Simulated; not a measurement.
# Si on Nb(110): change of the work function, part 3 of 4

Wanted: Δφ(θ) for Si/Nb(110), starting from the hollow site.

Plane-wave DFT, PBE, built-in PAW.

So far, work function, upper face (eV): step 2 (the clean slab) 4.49; step 3 (37 atoms, coverage 0.111 ML, cell 3x3) 4.63.

### Step 4. The covered slab, k-mesh 6×6×1, coverage 0.25 ML

System of this step: Si/Nb(110). The cell holds 17 atoms: 16 Nb and 1 Si. Its edges and angles: a = 5.716 Å, b = 5.716 Å, c = 27.293 Å, α = 90.0°, β = 90.0°, γ = 70.5°. Vacuum lies along c.

Another coverage, to see how the dipoles act on each other as their distance changes.

File input.yaml:

```yaml
crystal:
  lattice:
    - [4.6669047558, -3.3, 0.0]
    - [4.6669047558, 3.3, 0.0]
    - [0.0, 0.0, 27.29296134]
  atoms:
    - { symbol: Nb, position: [0.0, 0.0, 0.3297553493] }
    - { symbol: Nb, position: [0.25, 0.25, 0.4152518387] }
    - { symbol: Nb, position: [0.0, 0.0, 0.5018172715] }
    - { symbol: Nb, position: [0.25, 0.25, 0.5842761463] }
    - { symbol: Nb, position: [0.0, 0.5, 0.3297553493] }
    - { symbol: Nb, position: [0.25, 0.75, 0.4152518387] }
    - { symbol: Nb, position: [0.0, 0.5, 0.5018172715] }
    - { symbol: Nb, position: [0.25, 0.75, 0.5842761463] }
    - { symbol: Nb, position: [0.5, 0.0, 0.3297553493] }
    - { symbol: Nb, position: [0.75, 0.25, 0.4152518387] }
    - { symbol: Nb, position: [0.5, 0.0, 0.5018172715] }
    - { symbol: Nb, position: [0.75, 0.25, 0.5842761463] }
    - { symbol: Nb, position: [0.5, 0.5, 0.3297553493] }
    - { symbol: Nb, position: [0.75, 0.75, 0.4152518387] }
    - { symbol: Nb, position: [0.5, 0.5, 0.5018172715] }
    - { symbol: Nb, position: [0.75, 0.75, 0.5842761463] }
    - { symbol: Si, position: [0.42, 0.42, 0.6702446507] }
kpoints:
  mp_grid: { grid: [6, 6, 1] }
hamiltonian:
  xc: pbe
scf:
  occupations: { method: fermi_dirac, width: 0.1 }
  convergence: { dr2_threshold: 1.0e-08 }
efield:
  axis: 3
  dipole_correction: true
  ramp_position: 0.97
  ramp_width: 0.06
relax:
  f_tol: 0.02
  max_steps: 60
  constraints: [{ sites: [0, 1, 4, 5, 8, 9, 12, 13] }]
output:
  dos: { projected: true, e_range: [-8, 4] }
  write_potential: true
  write_density: true
  volumetric_format: npy
  elf: true
```

The run is started by

```console
$ dft run input.yaml --threads 4 --pin off --max-ram 16384MiB --backend cpu --events-out ev --progress --plain --runs-dir out
```

Numbers of over 12 decimals in the logs are rounded to 6 here.

Output:

```text
[...]
Crystal: 17 atoms, lattice volume = 840.666 Å³
Basis set: ecut = 420 eV, 16451 PW (Γ), exchange–correlation on 80×80×384 points (8 copies of the dense FFT grid, shifted against one another)
Bands: 128, of which v1, the nominal top of the filled ones, is band 106 counted from 1 (105 counted from 0)
Symmetry: 2 space group operations
[...]
k-points: 13 of 36 (time reversal used)
[...]
SCF iter   1: F=—  HF=-73464.512190 eV  |F-HF|=—  |Δ(HF+E_count)|=         —  Δρ=8.68e-3  dr2=1.42e1  ethr=1.77e-3  p=-0.033 e·Å  D=-7.11e-3 V/Å  ΔV_dip=0.19 eV  dr2_dipole=1.68e0  V_vac-E_F(+/−)=5.14/4.94 eV  ⟨swp⟩=8.8  Hψ=7941  notcnv=0
[...]
SCF iter   9: F=-73464.159186 eV  HF=-73464.159186 eV  |F-HF|=2.57e-8  |Δ(HF+E_count)|=   8.38e-8  Δρ=7.27e-7  dr2=5.57e-9  ethr=4.72e-12  p=-0.076 e·Å  D=-1.63e-2 V/Å  ΔV_dip=0.45 eV  dr2_dipole=3.31e-10  V_vac-E_F(+/−)=4.97/4.52 eV  ⟨swp⟩=12.1  Hψ=12532  notcnv=0
SCF 1 converged in 9 iterations: F = -73464.159186 eV  dr2 = 5.57e-9
[...]
relax step   1: F+E_penalty+E_count = -73464.15918614 eV  Δ(F+E_penalty+E_count) = +0.000e0 eV  max|allowed force component| = 2.017e0 eV/Å  Δτ_max = 0.0000 Å  (9 SCF iters, accepted)
[...]
SCF iter  10: F=-73464.635611 eV  HF=-73464.635611 eV  |F-HF|=5.27e-9  |Δ(HF+E_count)|=   2.27e-8  Δρ=3.43e-7  dr2=2.27e-9  ethr=1.57e-12  p=-0.076 e·Å  D=-1.64e-2 V/Å  ΔV_dip=0.45 eV  dr2_dipole=7.48e-11  V_vac-E_F(+/−)=4.97/4.53 eV  ⟨swp⟩=11.1  Hψ=11470  notcnv=0
SCF 2 converged in 10 iterations: F = -73464.635611 eV  dr2 = 2.27e-9
[...]
relax step   2: F+E_penalty+E_count = -73464.63561137 eV  Δ(F+E_penalty+E_count) = -4.764e-1 eV  max|allowed force component| = 1.259e0 eV/Å  Δτ_max = 0.1990 Å  (10 SCF iters, accepted)
[...]
SCF iter   9: F=-73464.829670 eV  HF=-73464.829670 eV  |F-HF|=1.74e-8  |Δ(HF+E_count)|=   1.09e-7  Δρ=6.12e-7  dr2=7.84e-9  ethr=1.58e-12  p=-0.067 e·Å  D=-1.43e-2 V/Å  ΔV_dip=0.39 eV  dr2_dipole=9.00e-10  V_vac-E_F(+/−)=4.92/4.53 eV  ⟨swp⟩=11.8  Hψ=12532  notcnv=0
SCF 3 converged in 9 iterations: F = -73464.829670 eV  dr2 = 7.84e-9
relax step   3: F+E_penalty+E_count = -73464.82966960 eV  Δ(F+E_penalty+E_count) = -1.941e-1 eV  max|allowed force component| = 5.372e-1 eV/Å  Δτ_max = 0.1948 Å  (9 SCF iters, accepted)
[...]
relax step   4: F+E_penalty+E_count = -73464.96186165 eV  Δ(F+E_penalty+E_count) = -1.322e-1 eV  max|allowed force component| = 4.677e-1 eV/Å  Δτ_max = 0.1950 Å  (9 SCF iters, accepted)
[...]
relax step   5: F+E_penalty+E_count = -73465.04140639 eV  Δ(F+E_penalty+E_count) = -7.954e-2 eV  max|allowed force component| = 1.713e-1 eV/Å  Δτ_max = 0.1992 Å  (9 SCF iters, accepted)
[...]
relax step   6: F+E_penalty+E_count = -73465.06728794 eV  Δ(F+E_penalty+E_count) = -2.588e-2 eV  max|allowed force component| = 6.338e-2 eV/Å  Δτ_max = 0.1998 Å  (10 SCF iters, accepted)
[...]
relax step   7: F+E_penalty+E_count = -73465.06826837 eV  Δ(F+E_penalty+E_count) = -9.804e-4 eV  max|allowed force component| = 4.739e-2 eV/Å  Δτ_max = 0.0276 Å  (8 SCF iters, accepted)
SCF iter   1: F=—  HF=-73465.068709 eV  |F-HF|=—  |Δ(HF+E_count)|=         —  Δρ=2.73e-4  dr2=2.09e-3  ethr=4.08e-6  p=-0.060 e·Å  D=-1.30e-2 V/Å  ΔV_dip=0.35 eV  dr2_dipole=9.69e-7  V_vac-E_F(+/−)=4.89/4.54 eV  ⟨swp⟩=2.0  Hψ=2673  notcnv=0
[...]
SCF iter   7: F=-73465.068563 eV  HF=-73465.068563 eV  |F-HF|=5.98e-9  |Δ(HF+E_count)|=   2.08e-8  Δρ=3.41e-7  dr2=1.80e-9  ethr=4.72e-12  p=-0.060 e·Å  D=-1.30e-2 V/Å  ΔV_dip=0.35 eV  dr2_dipole=1.92e-10  V_vac-E_F(+/−)=4.89/4.54 eV  ⟨swp⟩=10.9  Hψ=12248  notcnv=0
SCF 8 converged in 7 iterations: F = -73465.068563 eV  dr2 = 1.80e-9
relax step   8: F+E_penalty+E_count = -73465.06856276 eV  Δ(F+E_penalty+E_count) = -2.944e-4 eV  max|allowed force component| = 4.792e-3 eV/Å  Δτ_max = 0.0076 Å  (7 SCF iters, accepted)
[...]
SCF converged after 7 iterations
Free energy (F): -73465.068563 eV
[...]
Internal energy: -73464.333015 eV  (E = F + TS)
E sigma→0 (E₀):  -73464.700789 eV
Entropy (-TS):   -0.735548 eV (-43.268 meV/atom)
Fermi energy:    3.380938 eV
Dipole field:    D = -0.013003 V/Å  (p = -0.060410 e·Å, saw-weighted, corrected)
Work function:   Φ+ = 4.8913 eV   Φ− = 4.5364 eV
[...]
--- Forces (eV/Å), atoms counted from 1 ---
  atom   1  Nb    -0.00006357     0.00000000     0.28458525
  atom   2  Nb     0.00584730     0.00000000    -0.32597038
  atom   3  Nb    -0.00001486     0.00000000    -0.00479238
  atom   4  Nb     0.00147496     0.00000000     0.00402550
  atom   5  Nb     0.00004515    -0.00005380     0.34342533
  atom   6  Nb    -0.00025700    -0.04188458    -0.30761196
  atom   7  Nb     0.00073125     0.00103623    -0.00092324
  atom   8  Nb    -0.00018696    -0.00029370     0.00009948
  atom   9  Nb     0.00004515     0.00005380     0.34342533
  atom  10  Nb    -0.00025700     0.04188458    -0.30761196
  atom  11  Nb     0.00073125    -0.00103623    -0.00092324
  atom  12  Nb    -0.00018696     0.00029370     0.00009948
  atom  13  Nb     0.00005053     0.00000000     0.29336157
  atom  14  Nb    -0.00659643     0.00000000    -0.32539319
  atom  15  Nb    -0.00051470     0.00000000    -0.00008627
  atom  16  Nb    -0.00131387     0.00000000     0.00321882
  atom  17  Si     0.00045070     0.00000000     0.00106910
  max |Σ_I F_I| component: 1.50e-5 eV/Å
--- Band table (eV; the first three rows and the last of 13) ---
  k-point 0: bands = [... 102 lower, 3.5200, 3.5277, 3.6288, 3.9144, 4.0730, 4.2034, 4.3621, 4.4302, ... 18 higher]
  k-point 1: bands = [... 102 lower, 3.3832, 3.4072, 3.6031, 3.6871, 3.7987, 3.9845, 4.0531, 4.3053, ... 18 higher]
  k-point 2: bands = [... 102 lower, 3.0793, 3.1296, 3.1821, 3.2986, 3.3860, 3.4661, 3.6163, 3.7254, ... 18 higher]
  k-point 12: bands = [... 102 lower, 3.0549, 3.2572, 3.4821, 3.5179, 3.5320, 3.5444, 3.5481, 3.6258, ... 18 higher]
--- Relaxed structure (8 steps of the walk, 8 accepted, 0 SCFs on fresh bases) ---
  F+E_penalty+E_count = -73465.06856276 eV   max|allowed force component| = 4.792e-3 eV/Å
  atoms:
    - { symbol: Nb, position: [0.0, 0.0, 0.3297553493] }
    - { symbol: Nb, position: [0.25, 0.25, 0.4152518387] }
    - { symbol: Nb, position: [-1.987801006179078e-5, -1.987801006179078e-5, 0.500795] }
    - { symbol: Nb, position: [0.262781, 0.262781, 0.588879] }
    - { symbol: Nb, position: [0.0, 0.5, 0.3297553493] }
    - { symbol: Nb, position: [0.25, 0.75, 0.4152518387] }
    - { symbol: Nb, position: [-1.1840009862318368e-5, 0.499962, 0.501646] }
    - { symbol: Nb, position: [0.238770, 0.761179, 0.584370] }
    - { symbol: Nb, position: [0.5, 0.0, 0.3297553493] }
    - { symbol: Nb, position: [0.75, 0.25, 0.4152518387] }
    - { symbol: Nb, position: [0.499962, -1.1840009862318368e-5, 0.501646] }
    - { symbol: Nb, position: [0.761179, 0.238770, 0.584370] }
    - { symbol: Nb, position: [0.5, 0.5, 0.3297553493] }
    - { symbol: Nb, position: [0.75, 0.75, 0.4152518387] }
    - { symbol: Nb, position: [0.499990, 0.499990, 0.501389] }
    - { symbol: Nb, position: [0.737140, 0.737140, 0.588889] }
    - { symbol: Si, position: [0.499930, 0.499930, 0.651664] }
```

It took 6 min on 4 threads of Arm Neoverse V1, shared host; peak memory 3 GiB.

Relaxation path:

```tsv
step	energy less that of the first step (eV)	largest force component (eV/Å)
1	0.0000	2.0172
2	-0.4764	1.2592
3	-0.6705	0.5372
4	-0.8027	0.4677
5	-0.8822	0.1713
6	-0.9081	0.0634
7	-0.9091	0.0474
8	-0.9094	0.0048
```

Forces are held to the 2 operations that the run works with; a distortion that breaks them can't arise in this run.

The atoms that moved most (Å):

```tsv
atom	dx	dy	dz	length
Si17	0.746	0.000	-0.507	0.902
Nb16	-0.120	0.000	0.126	0.174
Nb4	0.119	0.000	0.126	0.173
Nb8	0.000	0.074	0.003	0.074
Nb12	0.000	-0.074	0.003	0.074
Nb3	0.000	0.000	-0.028	0.028
Nb15	0.000	0.000	-0.012	0.012
```

The relaxed structure:

```xyz
17
Lattice="4.6669 -3.3000 0.0000 4.6669 3.3000 0.0000 0.0000 0.0000 27.2930" Properties=species:S:1:pos:R:3
Nb    0.0000    0.0000    9.0000
Nb    2.3335    0.0000   11.3335
Nb   -0.0002    0.0000   13.6682
Nb    2.4527    0.0000   16.0723
Nb    2.3335    1.6500    9.0000
Nb    4.6669    1.6500   11.3335
Nb    2.3332    1.6499   13.6914
Nb    4.6667    1.7240   15.9492
Nb    2.3335   -1.6500    9.0000
Nb    4.6669   -1.6500   11.3335
Nb    2.3332   -1.6499   13.6914
Nb    4.6667   -1.7240   15.9492
Nb    4.6669    0.0000    9.0000
Nb    7.0004    0.0000   11.3335
Nb    4.6668    0.0000   13.6844
Nb    6.8803    0.0000   16.0725
Si    4.6662    0.0000   17.7858
```

This step gave:

- energy at zero smearing: -73464.7008 eV
- work function, upper face: 4.891 eV
- work function, lower face: 4.536 eV
- dipole along the normal: -0.06041 e·Å
- step between the vacuum levels: 0.3549 eV

The density of states has structure finer than the step of the table below, so its rows give means over 0.25 eV, whole bins alone (the curve runs from -8 to 1.47 eV). Peaks (eV: height): -2.830: 26.3, -1.650: 38.5, -1.410: 39.2, -1.200: 39.4, -0.930: 29.2, -0.540: 31.6, -0.270: 32.9.

The density of states by energy, zero at the Fermi level; means over each step:

```tsv
energy (eV)	density of states (states/eV a cell)
-7.50	0
-7.25	1.11
-7.00	8.08
-6.75	0
-6.50	0
-6.25	0
-6.00	0
-5.75	0
-5.50	0.0519
-5.25	0.957
-5.00	1.03
-4.75	1.14
-4.50	1.23
-4.25	2.62
-4.00	2.89
-3.75	3.32
-3.50	10.00
-3.25	17.7
-3.00	16.4
-2.75	23.8
-2.50	23.9
-2.25	18.6
-2.00	14.0
-1.75	13.9
-1.50	33.7
-1.25	29.8
-1.00	23.4
-0.75	21.1
-0.50	27.9
-0.25	27.8
0.00	22.4
0.25	18.4
0.50	13.3
0.75	12.8
1.00	12.7
1.25	12.0
```

Projected DOS per atom over height of the atomic layer and energy from the Fermi level. Layers: Nb4 Nb4 Nb4 Nb4 Si from below.

Ten even steps from '_' (0.00 states/eV) to '@' (2.51 states/eV), each cell a mean:
```
==::..::..
--::..--::
==::::==--
++====**--
%%++****--
**====++--
%%####**==
--======--
==----==::
++**++++::
--++++--..
..----::__
__________
__________
__________
__________
__________
__________
__________
______..@@
________..
__________
```
Columns: height of the atomic layer (Å) from 9 to 17.8 (not evenly spaced); rows upwards: energy from the Fermi level (eV) from -7.96 to 1.45.

Valence density in the ca plane at fractional y = 0.500, with atoms of Nb and Si within 0.2 Å of it. It is the smooth field of the valence electrons, not physical close to the nuclei.

Ten steps, logarithmic in the rise over the least value, from '0' (0.0 e/Å³) to '9' (5.0 e/Å³), each cell a mean:
```
99864333334799985333332110000000000000000000
88643333333578864333332211000000000000000000
55433344333445543344433221100000000000000000
44333344333344433344443332210000000000000000
55433344333445543334444443321000000000000000
88643333334578864333344444432100000000000000
99864333334799985333344433432100000000000000
99964333334799985333344423442100000000000000
99754333334689974333344444432100000000000000
77543333333467654334444444321000000000000000
44433344333344433344443333211000000000000000
44433344333344433344443322110000000000000000
76543333333467654334433211000000000000000000
99754333334689974333332110000000000000000000
99964333334799985333322110000000000000000000
```
Columns run along c (16.0 Å, from fractional 0.33 to 0.91 of the cell), rows up along a (5.7 Å). Atoms in or near the plane, at fractional coordinates: Nb at (0.33, 0.00), Nb at (0.50, 0.00), Nb at (0.33, 0.50), Nb at (0.50, 0.50), Si at (0.65, 0.50).

Electrostatic potential energy in the ca plane at fractional y = 0.500, with atoms of Nb and Si within 0.2 Å of it. With pseudopotentials it is smooth inside the atoms' cores, unlike the true potential.

Ten even steps from '0' (-66 eV) to '9' (8 eV), each cell a mean:
```
00279999998510037999999999999999999999999999
33689999999753468999999999999999999999999999
77899999999987889998899999999999999999999999
88999998999998999998899999999999999999999999
77899999999987789999999988999999999999999999
33689999999742368999998755799999999999999999
00279999998510037999997411589999999999999999
00269999998500037999997301489999999999999999
11479999998620158999998533689999999999999999
56789999999865689999999877899999999999999999
88999998999988899998899999999999999999999999
88999998999988899998899999999999999999999999
56789999999865679999899999999999999999999999
01479999998620158999999999999999999999999999
00269999998500037999999999999999999999999999
```
Columns run along c (16.0 Å, from fractional 0.33 to 0.91 of the cell; values clipped at the 3rd and 97th percentile), rows up along a (5.7 Å). Atoms in or near the plane, at fractional coordinates: Nb at (0.33, 0.00), Nb at (0.50, 0.00), Nb at (0.33, 0.50), Nb at (0.50, 0.50), Si at (0.65, 0.50).

ELF in the ca plane at fractional y = 0.500, with atoms of Nb and Si within 0.2 Å of it. It is the smooth field of the valence electrons, not physical close to the nuclei.

Ten even steps from '0' (0.00) to '9' (0.92), each cell a mean:
```
66733543442585762344333321000000000000000000
77424433342267632343223332110000000000000000
33234322344223223433233455432100000000000000
23344322345432235533235677765321000000000000
33234322344223323432346888987642000000000000
77424433342267642333357767999753100000000000
56733543442575762343466446899864100000000000
45743543442573673344466346899864200000000000
77633433342477752343357656999863100000000000
55324432343245422432347888998752100000000000
22344322345322234432335788876531000000000000
23344322345322234533234566653210000000000000
55324432343235422433223443321000000000000000
77633433442377752343223321100000000000000000
35743543442573673354333321000000000000000000
```
Columns run along c (16.0 Å, from fractional 0.33 to 0.91 of the cell), rows up along a (5.7 Å). Atoms in or near the plane, at fractional coordinates: Nb at (0.33, 0.00), Nb at (0.50, 0.00), Nb at (0.33, 0.50), Nb at (0.50, 0.50), Si at (0.65, 0.50).

The relaxation took 8 steps and lowered the energy by 0.91 eV; the largest force on the free atoms ends at 0.0048 eV/Å.

By hand: a sheet of dipoles makes a step −p/(ε₀A) in the electron's potential. With e/ε₀ = 180.95 V·Å, p = -0.06041 e·Å and A = 30.80 Å², that is −180.95 × (-0.06041) / 30.80 = +0.355 eV, and the two vacuum levels of the run differ by +0.355 eV.

The covered face has 4.89 eV, +0.40 eV against the clean one; the bare back face has moved by +0.01 eV, a measure of how thin the slab is.

### Step 5. Adsorbate added, k-mesh 6×6×1, coverage 0.5 ML

System of this step: Si/Nb(110). The cell holds 18 atoms: 16 Nb and 2 Si. Its edges and angles: a = 5.716 Å, b = 5.716 Å, c = 27.293 Å, α = 90.0°, β = 90.0°, γ = 70.5°. Vacuum lies along c.

Another coverage, to see how the dipoles act on each other as their distance changes.

input.yaml, as its differences from that of step 4:

```diff
@@ -23,2 +23,3 @@
     - { symbol: Si, position: [0.42, 0.42, 0.6702446507] }
+    - { symbol: Si, position: [0.92, 0.42, 0.6702446507] }
 kpoints:
```

Output:

```text
[...]
Crystal: 18 atoms, lattice volume = 840.666 Å³
Basis set: ecut = 420 eV, 16451 PW (Γ), exchange–correlation on 80×80×384 points (8 copies of the dense FFT grid, shifted against one another)
Bands: 130, of which v1, the nominal top of the filled ones, is band 108 counted from 1 (107 counted from 0)
Symmetry: 2 space group operations
[...]
- { symbol: Nb, position: [0.226384, 0.755656, 0.587184] }
[...]
- { symbol: Nb, position: [0.5, 0.5, 0.3297553493] }
    - { symbol: Nb, position: [0.75, 0.75, 0.4152518387] }
    - { symbol: Nb, position: [0.500083, 0.500107, 0.501109] }
    - { symbol: Nb, position: [0.726384, 0.755656, 0.587184] }
    - { symbol: Si, position: [0.500055, 0.500343, 0.655910] }
    - { symbol: Si, position: [1.000055, 0.500343, 0.655910] }
[key lines of the parts left out:]
SCF converged after 8 iterations
Free energy (F): -74101.612272 eV
Fermi energy:    3.561766 eV
Dipole field:    D = -0.019031 V/Å  (p = -0.088412 e·Å, saw-weighted, corrected)
Work function:   Φ+ = 5.0570 eV   Φ− = 4.5376 eV
```

Run time: 8.5 min. Hardware: 4 threads; peak memory 3.5 GiB.

(Continued in part 4 of 4.)

[Logs are printed without paths, hosts, clocks, repeated set-up lines and the standing remarks that a program may print on its own settings, such as how far it seeks lower states.]

[Hosts, paths, dates, database ids (printed as entryN), source tags and the programs' standing remarks are cut or masked in the printed files.]

[Maps of the electrostatic potential energy from the program leave out the sawtooth potential of an applied field or a dipole correction, so their vacuum need not be flat; planar profiles and work functions include it.]

[The density of states shown here was stored with 400 of the rows of the run's finer table, so its peaks can read low, often by over a quarter, or be missed, and its means over a window can be off by a tenth or more.]
